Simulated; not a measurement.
# 1T-TiSSe bilayer (like faces together) in a perpendicular field, part 2 of 4

Wanted: the out-of-plane response of the 1T-TiSSe bilayer (like faces together). A positive field points along +c.

Plane-wave DFT, r2SCAN-D4, built-in PAW (the session's first sound run).

So far. Step 2 (Relaxing the slab): The lattice constant a goes from 3.475 to 3.477 Å.

### Step 3. Atoms held, field 0

A sawtooth potential applies the field, turning back in the middle of the vacuum. With the dipole correction the typed value is the field outside the slab. The induced dipole is small, so the SCF threshold is tight.

The cell differs from the one that the last finished run ended in (c 50.010 → 26.956 Å).

Input file input.yaml:

```yaml
crystal:
  lattice:
    - [3.4766676414, 0.0, 0.0]
    - [-1.7383338207, 3.010882498, 0.0]
    - [0.0, 0.0, 26.9563328776]
  atoms:
    - { symbol: Se, position: [0.6666666667, 0.3333333333, 0.3338733069] }
    - { symbol: Ti, position: [0.0, 0.0, 0.3930615124] }
    - { symbol: S, position: [0.3333333333, 0.6666666667, 0.4422989152] }
    - { symbol: Se, position: [0.0, 0.0, 0.6661266931] }
    - { symbol: Ti, position: [0.3333333333, 0.6666666667, 0.6070033534] }
    - { symbol: S, position: [0.6666666667, 0.3333333333, 0.557657726] }
kpoints:
  mp_grid: { grid: [18, 18, 1] }
  band_path:
    path: [[0, 0, 0], [0.5, 0, 0], [0.33333333, 0.33333333, 0], [0, 0, 0]]
    npoints: 16
hamiltonian:
  xc: r2scan
  dispersion: d4
scf:
  occupations: { method: fermi_dirac, width: 0.02585 }
  convergence: { dr2_threshold: 1.0e-10 }
efield:
  axis: 3
  dipole_correction: true
  ramp_position: 0.97
  ramp_width: 0.06
  amplitude: 0
output:
  dos: { projected: true, e_range: [-6, 5] }
  bader: true
  write_potential: true
  write_density: true
  volumetric_format: npy
  elf: true
```

Launch:

```
$ dft run input.yaml --threads 4 --pin off --max-ram 12288MiB --backend cpu --events-out ev --progress --plain --runs-dir out
```

Numbers of over 12 decimals in the logs are rounded to 6 here.

The program printed:

```text
[...]
Crystal: 6 atoms, lattice volume = 282.175 Å³
Basis set: ecut = 500 eV, 7215 PW (Γ), exchange–correlation on 108×108×800 points (64 copies of the dense FFT grid, shifted against one another)
Bands: 41, of which v1, the nominal top of the filled ones, is band 34 counted from 1 (33 counted from 0)
Symmetry: 6 space group operations
[...]
k-points: 37 of 324 (time reversal used)
[...]
SCF iter   1: F=—  HF=-17785.648312 eV  |F-HF|=—  |Δ(HF+E_count)|=         —  Δρ=1.59e-2  dr2=1.86e0  dr2_τ=7.95e-2  ethr=1.77e-3  p=-0.001 e·Å  D=-8.44e-4 V/Å  ΔV_dip=0.02 eV  dr2_dipole=3.35e-4  V_vac-E_F(+/−)=5.17/5.15 eV  ⟨swp⟩=7.9  Hψ=6224  notcnv=0  defer=4
efield: sawtooth ramp at fractional position 0.9700 (set: `efield.ramp_position`, or a place that a band, a saddle search or an elastic batch's reference lends), width 0.0600; the density the first Hamiltonian is built on has a dipole p = -0.001 e·Å; the dipole correction subtracts the counter field D = -8.44e-4 V/Å, which shifts the + side's vacuum level by +0.02 eV against the − side's; the planar-averaged density in the ramp window peaks in size at 1.1e-5 e/Å³
[...]
SCF iter   2: F=—  HF=-17785.772321 eV  |F-HF|=—  |Δ(HF+E_count)|=   1.24e-1  Δρ=1.93e-2  dr2=2.45e0  dr2_τ=1.12e-1  ethr=1.77e-3  p=0.003 e·Å  D=1.93e-3 V/Å  ΔV_dip=-0.05 eV  dr2_dipole=4.80e-3  V_vac-E_F(+/−)=6.13/6.19 eV  ⟨swp⟩=3.0  Hψ=2999  notcnv=0  defer=36
[...]
SCF iter  13: F=-17785.542042 eV  HF=-17785.542042 eV  |F-HF|=2.47e-10  |Δ(HF+E_count)|=  8.26e-10  Δρ=8.02e-8  dr2=1.81e-11  dr2_τ=1.15e-12  ethr=1.00e-12  p=0.001 e·Å  D=5.84e-4 V/Å  ΔV_dip=-0.02 eV  dr2_dipole=2.09e-14  V_vac-E_F(+/−)=5.51/5.53 eV  ⟨swp⟩=9.9  Hψ=4289  notcnv=0
SCF 1 converged in 13 iterations: F = -17785.542042 eV  dr2 = 1.81e-11
[...]
NSCF: frozen V_eff on 49 k-points
efield: sawtooth ramp at fractional position 0.9700 (kept from the solve that this one continues, or follows in the run), width 0.0600; the density the first Hamiltonian is built on has a dipole p = 0.001 e·Å; the dipole correction subtracts the counter field D = 5.84e-4 V/Å, which shifts the + side's vacuum level by -0.02 eV against the − side's; the planar-averaged density in the ramp window peaks in size at 3.5e-7 e/Å³
[...]
SCF converged after 13 iterations
Free energy (F): -17785.542042 eV
[...]
Internal energy: -17785.540294 eV  (E = F + TS)
E sigma→0 (E₀):  -17785.541168 eV
Entropy (-TS):   -0.001748 eV (-0.291 meV/atom)
Fermi energy:    0.713524 eV
Dipole field:    D = 0.000584 V/Å  (p = 0.000911 e·Å, saw-weighted, corrected)
Work function:   Φ+ = 5.5146 eV   Φ− = 5.5304 eV
Levels:          The Fermi level and band energies are counted from a zero that moves with the ramp; work functions are not
[...]
--- Band table (eV; the first three rows and the last of 37) ---
  k-point 0: bands = [... 30 lower, 0.7654, 0.7654, 0.8125, 0.8125, 1.0681, 1.0681, 1.0767, 1.0767, ... 3 higher]
  k-point 1: bands = [... 30 lower, 0.3396, 0.3865, 0.4982, 0.5419, 1.2173, 1.2354, 1.3214, 1.3452, ... 3 higher]
  k-point 2: bands = [... 30 lower, -0.3237, -0.2542, 0.1449, 0.1889, 1.2553, 1.2721, 1.6460, 1.6698, ... 3 higher]
  k-point 36: bands = [... 30 lower, -2.0854, -1.9270, -1.9262, -1.9045, 1.7861, 1.7891, 2.0962, 2.0967, ... 3 higher]
--- Bader charges: 6 sites ---
  site symbol  charge [e]  shift [e]
     0     Se     -0.8126     0.0000
     1     Ti      1.7820     0.0005
     2      S     -0.9697     0.0005
     3     Se     -0.8139     0.0000
     4     Ti      1.7828     0.0005
     5      S     -0.9686     0.0005
  estimated error of the sums over rays = 6.1e-4 e
```

Elapsed: 56 s, on 4 threads of Arm Neoverse V1, shared host; peak memory 1.4 GiB.

In the SCF lines HF is the Harris–Foulkes energy and dr2 the Hartree energy of the density residual, in eV; the loop may stop once dr2 is under the threshold and the program's other checks hold. Hψ counts applications of the Hamiltonian.

This step gave:

```
energy at zero smearing   : -17785.5412 eV
work function, upper face : 5.515 eV
dipole along the normal   : 9.11e-4 e·Å
```

Running mean over a fixed 2.6 Å (it still follows the layers) of the planar mean; the ramp of the sawtooth is left out. Electron's electrostatic potential energy less the Fermi level against z:

z (Å), electron's electrostatic potential energy less the Fermi level (eV) and a bar from the least value:
```
        4       5.53 ##############################
        5       5.53 ##############################
        6       5.50 ##############################
        7       4.79 ############################
        8       1.54 #####################
        9      -2.58 ###########
       10      -6.18 ##
       11      -7.20 
       12      -3.71 ########
       13       0.95 ###################
       14       0.80 ###################
       15      -3.94 ########
       16      -7.20 
       17      -6.12 ###
       18      -2.39 ###########
       19       1.69 #####################
       20       4.86 ############################
       21       5.49 ##############################
       22       5.51 ##############################
       23       5.51 ##############################
```

The density of states has structure finer than the step of the table below, so its rows give means over 0.25 eV, whole bins alone (the curve runs from -6 to 1.99 eV). Peaks (eV: height): -4.510: 17.3, -4.460: 14.4, -4.240: 12.8, -3.110: 30.2, -3.050: 25.2, 1.390: 45.4, 1.720: 21.1.

Table of density of states by energy, zero at the Fermi level; means over each step:

energy (eV), density of states (states/eV a cell) and a bar:
```
    -5.75        0.1 
    -5.50        1.8 ####
    -5.25        2.8 #######
    -5.00        4.3 ##########
    -4.75        4.3 ##########
    -4.50        8.6 #####################
    -4.25        5.7 ##############
    -4.00        2.2 #####
    -3.75        3.7 #########
    -3.50        6.0 ##############
    -3.25       10.3 #########################
    -3.00       11.8 ############################
    -2.75        2.8 #######
    -2.50        3.6 ########
    -2.25        5.7 ##############
    -2.00        5.0 ############
    -1.75        5.0 ############
    -1.50        5.8 ##############
    -1.25        3.3 ########
    -1.00        2.0 #####
    -0.75        0.9 ##
    -0.50        0.6 #
    -0.25        0.4 #
     0.00        0.8 ##
     0.25        3.3 ########
     0.50        6.3 ###############
     0.75        4.4 ###########
     1.00        2.8 #######
     1.25        8.7 #####################
     1.50       12.4 ##############################
     1.75        9.5 #######################
```

Projected DOS per atom over height of the atomic layer and energy from the Fermi level. Layers: Se Ti S S Ti Se from below.

Ten even steps from '0' (0.00 states/eV) to '9' (5.35 states/eV), each cell a mean:
```
040040
190091
020020
040030
030030
000000
000000
000000
100001
201102
201102
201103
100001
112211
134432
112211
000000
313213
002200
001100
000000
000000
```
Columns: height of the atomic layer (Å) from 9 to 18.0 (not evenly spaced); rows upwards: energy from the Fermi level (eV) from -5.96 to 1.96.

The electronic bands at the labelled points (eV, zero at the Fermi level):

| point | band 31 | band 32 | band 33 | band 34 | band 35 | band 36 | band 37 | band 38 |
| --- | --- | --- | --- | --- | --- | --- | --- | --- |
| Γ | 0.05 | 0.05 | 0.10 | 0.10 | 0.35 | 0.35 | 0.36 | 0.36 |
| halfway | -1.45 | -1.25 | -1.24 | -1.20 | 0.32 | 0.35 | 1.38 | 1.42 |
| M | -2.31 | -2.17 | -1.52 | -1.46 | 0.01 | 0.05 | 1.35 | 1.36 |
| halfway | -2.58 | -2.55 | -2.31 | -2.29 | 0.65 | 0.68 | 1.41 | 1.43 |
| K | -2.80 | -2.64 | -2.64 | -2.62 | 1.07 | 1.08 | 1.38 | 1.38 |
| halfway | -2.03 | -2.00 | -1.38 | -1.34 | 0.68 | 0.70 | 1.17 | 1.27 |
| Γ | 0.05 | 0.05 | 0.10 | 0.10 | 0.35 | 0.35 | 0.36 | 0.36 |

Valence density in the ca plane at fractional y = 0.000, with atoms of Ti and Se within 0.2 Å of it. It is the smooth field of the valence electrons, not physical close to the nuclei.

Ten steps, logarithmic in the rise over the least value, from '0' (0 e/Å³) to '9' (29 e/Å³), each cell a mean:
```
00000000000000000136764100000000000001258852
00000000000000001113442100000000000001234421
00000000000000011111111111000001111111112110
00000000000000112111011111000001222111111000
00000000000000112111011221100001222111000000
00000000000000111111111111000001111111111100
00000000000000011112221110000000111001122221
00000000000000000125653100000000000001246642
00000000000000000136774100000000000001269962
```
Columns run along c (16.0 Å, from fractional 0.12 to 0.71 of the cell), rows up along a (3.5 Å). Atoms in or near the plane, at fractional coordinates: Ti at (0.39, 0.00), Se at (0.67, 0.00).

Electrostatic potential energy in the ca plane at fractional y = 0.000, with atoms of Ti and Se within 0.2 Å of it. With pseudopotentials it is smooth inside the atoms' cores, unlike the true potential.

Ten even steps from '0' (-28 eV) to '9' (6 eV), each cell a mean:
```
99999999999999999999861000168999999999998743
99999999999999999999875101478999999999888863
99999999999999999988887666788999999988877777
99999999999999999987678888877899999877766678
99999999999999999986678888877899999877765678
99999999999999999987788777888899999887776788
99999999999999999998886424688999999998888875
99999999999999999999872000278999999999988852
99999999999999999999860000068999999999998734
```
Columns run along c (16.0 Å, from fractional 0.07 to 0.66 of the cell; values clipped at the 3rd and 97th percentile), rows up along a (3.5 Å). Atoms in or near the plane, at fractional coordinates: Ti at (0.39, 0.00).

ELF in the ca plane at fractional y = 0.000, with atoms of Ti and Se within 0.2 Å of it. It is the smooth field of the valence electrons, not physical close to the nuclei.

Values, 5 rows by 16 columns, each cell a mean:
```
0.00 0.00 0.00 0.00 0.04 0.19 0.24 0.49 0.23 0.13 0.01 0.11 0.14 0.45 0.61 0.77
0.00 0.00 0.00 0.02 0.30 0.64 0.55 0.18 0.58 0.53 0.09 0.62 0.49 0.17 0.62 0.59
0.00 0.00 0.00 0.05 0.48 0.74 0.67 0.30 0.75 0.66 0.14 0.78 0.58 0.08 0.26 0.16
0.00 0.00 0.00 0.01 0.20 0.53 0.45 0.24 0.45 0.42 0.06 0.47 0.40 0.25 0.72 0.73
0.00 0.00 0.00 0.00 0.02 0.11 0.22 0.43 0.21 0.07 0.01 0.05 0.08 0.48 0.50 0.72
```
Columns run along c (16.0 Å, from fractional 0.12 to 0.71 of the cell), rows up along a (3.5 Å). Atoms in or near the plane, at fractional coordinates: Ti at (0.39, 0.00), Se at (0.67, 0.00).

The work function of the upper face is 5.51 eV.

### Step 4. Atoms held, field 0.1 V/Å

Edit input.yaml of step 3 so:

```diff
@@ -26,8 +26,6 @@
   dipole_correction: true
-  ramp_position: 0.97
-  ramp_width: 0.06
-  amplitude: 0
+  ramp_position: 0.9592
+  ramp_width: 0.0816
+  amplitude: 0.1
 output:
-  dos: { projected: true, e_range: [-6, 5] }
-  bader: true
   write_potential: true
@@ -35,2 +33 @@
   volumetric_format: npy
-  elf: true
```

The program printed:

```text
[...]
Crystal: 6 atoms, lattice volume = 282.175 Å³
Basis set: ecut = 500 eV, 7215 PW (Γ), exchange–correlation on 108×108×800 points (64 copies of the dense FFT grid, shifted against one another)
Bands: 41, of which v1, the nominal top of the filled ones, is band 34 counted from 1 (33 counted from 0)
Symmetry: 6 space group operations
[...]
k-point 0: bands = [... 30 lower, 0.7633, 0.7633, 0.8141, 0.8141, 1.0626, 1.0626, 1.0815, 1.0815, ... 3 higher]
  k-point 1: bands = [... 30 lower, 0.3377, 0.3878, 0.4963, 0.5432, 1.2141, 1.2380, 1.3185, 1.3475, ... 3 higher]
  k-point 2: bands = [... 30 lower, -0.3259, -0.2528, 0.1430, 0.1901, 1.2532, 1.2736, 1.6430, 1.6721, ... 3 higher]
  k-point 36: bands = [... 30 lower, -2.0784, -1.9304, -1.9245, -1.9046, 1.7773, 1.7971, 2.0833, 2.1100, ... 3 higher]
[key lines of the parts left out:]
SCF converged after 19 iterations
Free energy (F): -17785.545271 eV
Fermi energy:    0.714219 eV
Dipole field:    D = 0.040836 V/Å  (p = 0.063680 e·Å, saw-weighted, corrected)
```

It took 48 s on 4 threads; peak memory 1.4 GiB; 3.1 min of CPU time.

The dipole is 0.0637 e·Å.

### Step 5. Atoms held, field -0.1 V/Å

Edit input.yaml of step 4 so:

```diff
@@ -28,3 +28,3 @@
   ramp_width: 0.0816
-  amplitude: 0.1
+  amplitude: -0.1
 output:
```

The program printed:

```text
[...]
Crystal: 6 atoms, lattice volume = 282.175 Å³
Basis set: ecut = 500 eV, 7215 PW (Γ), exchange–correlation on 108×108×800 points (64 copies of the dense FFT grid, shifted against one another)
Bands: 41, of which v1, the nominal top of the filled ones, is band 34 counted from 1 (33 counted from 0)
Symmetry: 6 space group operations
[...]
k-point 0: bands = [... 30 lower, 0.7566, 0.7566, 0.8206, 0.8206, 1.0550, 1.0550, 1.0893, 1.0893, ... 3 higher]
  k-point 1: bands = [... 30 lower, 0.3312, 0.3942, 0.4897, 0.5498, 1.2060, 1.2462, 1.3111, 1.3549, ... 3 higher]
  k-point 2: bands = [... 30 lower, -0.3278, -0.2496, 0.1363, 0.1968, 1.2432, 1.2835, 1.6354, 1.6797, ... 3 higher]
  k-point 36: bands = [... 30 lower, -2.0956, -1.9522, -1.9211, -1.8821, 1.7722, 1.8024, 2.0796, 2.1110, ... 3 higher]
[key lines of the parts left out:]
SCF converged after 20 iterations
Free energy (F): -17785.545081 eV
Fermi energy:    0.707349 eV
Dipole field:    D = -0.039508 V/Å  (p = -0.061608 e·Å, saw-weighted, corrected)
```

The job ended after 48 s (4 threads; peak memory 1.4 GiB).

The dipole is -0.0616 e·Å.

### Step 6. Single point, field 0.2 V/Å

Edit input.yaml of step 5 so:

```diff
@@ -28,3 +28,3 @@
   ramp_width: 0.0816
-  amplitude: -0.1
+  amplitude: 0.2
 output:
```

The program printed:

```text
[...]
Crystal: 6 atoms, lattice volume = 282.175 Å³
Basis set: ecut = 500 eV, 7215 PW (Γ), exchange–correlation on 108×108×800 points (64 copies of the dense FFT grid, shifted against one another)
Bands: 41, of which v1, the nominal top of the filled ones, is band 34 counted from 1 (33 counted from 0)
Symmetry: 6 space group operations
[...]
k-point 0: bands = [... 30 lower, 0.7527, 0.7527, 0.8230, 0.8230, 1.0497, 1.0497, 1.0925, 1.0925, ... 3 higher]
  k-point 1: bands = [... 30 lower, 0.3277, 0.3960, 0.4862, 0.5514, 1.2020, 1.2482, 1.3070, 1.3572, ... 3 higher]
  k-point 2: bands = [... 30 lower, -0.3331, -0.2466, 0.1331, 0.1983, 1.2411, 1.2838, 1.6313, 1.6820, ... 3 higher]
  k-point 36: bands = [... 30 lower, -2.0731, -1.9442, -1.9350, -1.8822, 1.7643, 1.8080, 2.0685, 2.1237, ... 3 higher]
[key lines of the parts left out:]
SCF converged after 14 iterations
Free energy (F): -17785.554777 eV
Fermi energy:    0.710266 eV
Dipole field:    D = 0.081056 V/Å  (p = 0.126399 e·Å, saw-weighted, corrected)
```

It took 43 s on 4 threads; peak memory 1.4 GiB.

The dipole is 0.126 e·Å.

### Step 7. Single point, field -0.2 V/Å

Edit input.yaml of step 6 so:

```diff
@@ -28,3 +28,3 @@
   ramp_width: 0.0816
-  amplitude: 0.2
+  amplitude: -0.2
 output:
```

The program printed:

```text
[...]
Crystal: 6 atoms, lattice volume = 282.175 Å³
Basis set: ecut = 500 eV, 7215 PW (Γ), exchange–correlation on 108×108×800 points (64 copies of the dense FFT grid, shifted against one another)
Bands: 41, of which v1, the nominal top of the filled ones, is band 34 counted from 1 (33 counted from 0)
Symmetry: 6 space group operations
[...]
k-point 0: bands = [... 30 lower, 0.7353, 0.7353, 0.8398, 0.8398, 1.0329, 1.0329, 1.1099, 1.1099, ... 3 higher]
  k-point 1: bands = [... 30 lower, 0.3105, 0.4131, 0.4688, 0.5688, 1.1838, 1.2665, 1.2892, 1.3750, ... 3 higher]
  k-point 2: bands = [... 30 lower, -0.3405, -0.2354, 0.1154, 0.2158, 1.2211, 1.3038, 1.6133, 1.7001, ... 3 higher]
  k-point 36: bands = [... 30 lower, -2.1126, -1.9855, -1.9126, -1.8526, 1.7500, 1.8229, 2.0548, 2.1294, ... 3 higher]
[key lines of the parts left out:]
SCF converged after 15 iterations
Free energy (F): -17785.554336 eV
Fermi energy:    0.690777 eV
Dipole field:    D = -0.079055 V/Å  (p = -0.123278 e·Å, saw-weighted, corrected)
```

Elapsed: 43 s, on 4 threads; peak memory 1.4 GiB; 2.8 min of CPU time.

The dipole is -0.123 e·Å.

### Step 8. Atoms held, field 0.35 V/Å

Edit input.yaml of step 7 so:

```diff
@@ -26,6 +26,8 @@
   dipole_correction: true
-  ramp_position: 0.9592
-  ramp_width: 0.0816
-  amplitude: -0.2
+  ramp_position: 0.9375
+  ramp_width: 0.1251
+  amplitude: 0.35
 output:
+  dos: { projected: true, e_range: [-6, 5] }
+  bader: true
   write_potential: true
@@ -33 +35,2 @@
   volumetric_format: npy
+  elf: true
```

The program printed:

```text
[...]
Crystal: 6 atoms, lattice volume = 282.175 Å³
Basis set: ecut = 500 eV, 7215 PW (Γ), exchange–correlation on 108×108×800 points (64 copies of the dense FFT grid, shifted against one another)
Bands: 41, of which v1, the nominal top of the filled ones, is band 34 counted from 1 (33 counted from 0)
Symmetry: 6 space group operations
[...]
k-point 36: bands = [... 30 lower, -2.0702, -1.9729, -1.9442, -1.8412, 1.7341, 1.8320, 2.0356, 2.1519, ... 3 higher]
--- Bader charges: 6 sites ---
  site symbol  charge [e]  shift [e]
     0     Se     -0.8305     0.0000
     1     Ti      1.7813     0.0005
     2      S     -0.9677     0.0005
     3     Se     -0.7960     0.0000
     4     Ti      1.7835     0.0005
     5      S     -0.9707     0.0005
  estimated error of the sums over rays = 6.1e-4 e
[key lines of the parts left out:]
SCF converged after 15 iterations
Free energy (F): -17785.580743 eV
Fermi energy:    0.689614 eV
Dipole field:    D = 0.140745 V/Å  (p = 0.219477 e·Å, saw-weighted, corrected)
```

The job ended after 59 s (4 threads; peak memory 1.4 GiB; 3.9 min of CPU time).

The dipole is 0.219 e·Å.

[end of part 2 of 4]

[Logs are printed without paths, hosts, clocks, repeated set-up lines and the standing remarks that a program may print on its own settings, such as how far it seeks lower states.]

[Hosts, paths, dates, database ids (printed as entryN), source tags and the programs' standing remarks are cut or masked in the printed files.]

[Maps of the electrostatic potential energy from the program leave out the sawtooth potential of an applied field or a dipole correction, so their vacuum need not be flat; planar profiles and work functions include it.]

[The density of states shown here was stored with 400 of the rows of the run's finer table, so its peaks can read low, often by over a quarter, or be missed, and its means over a window can be off by a tenth or more.]
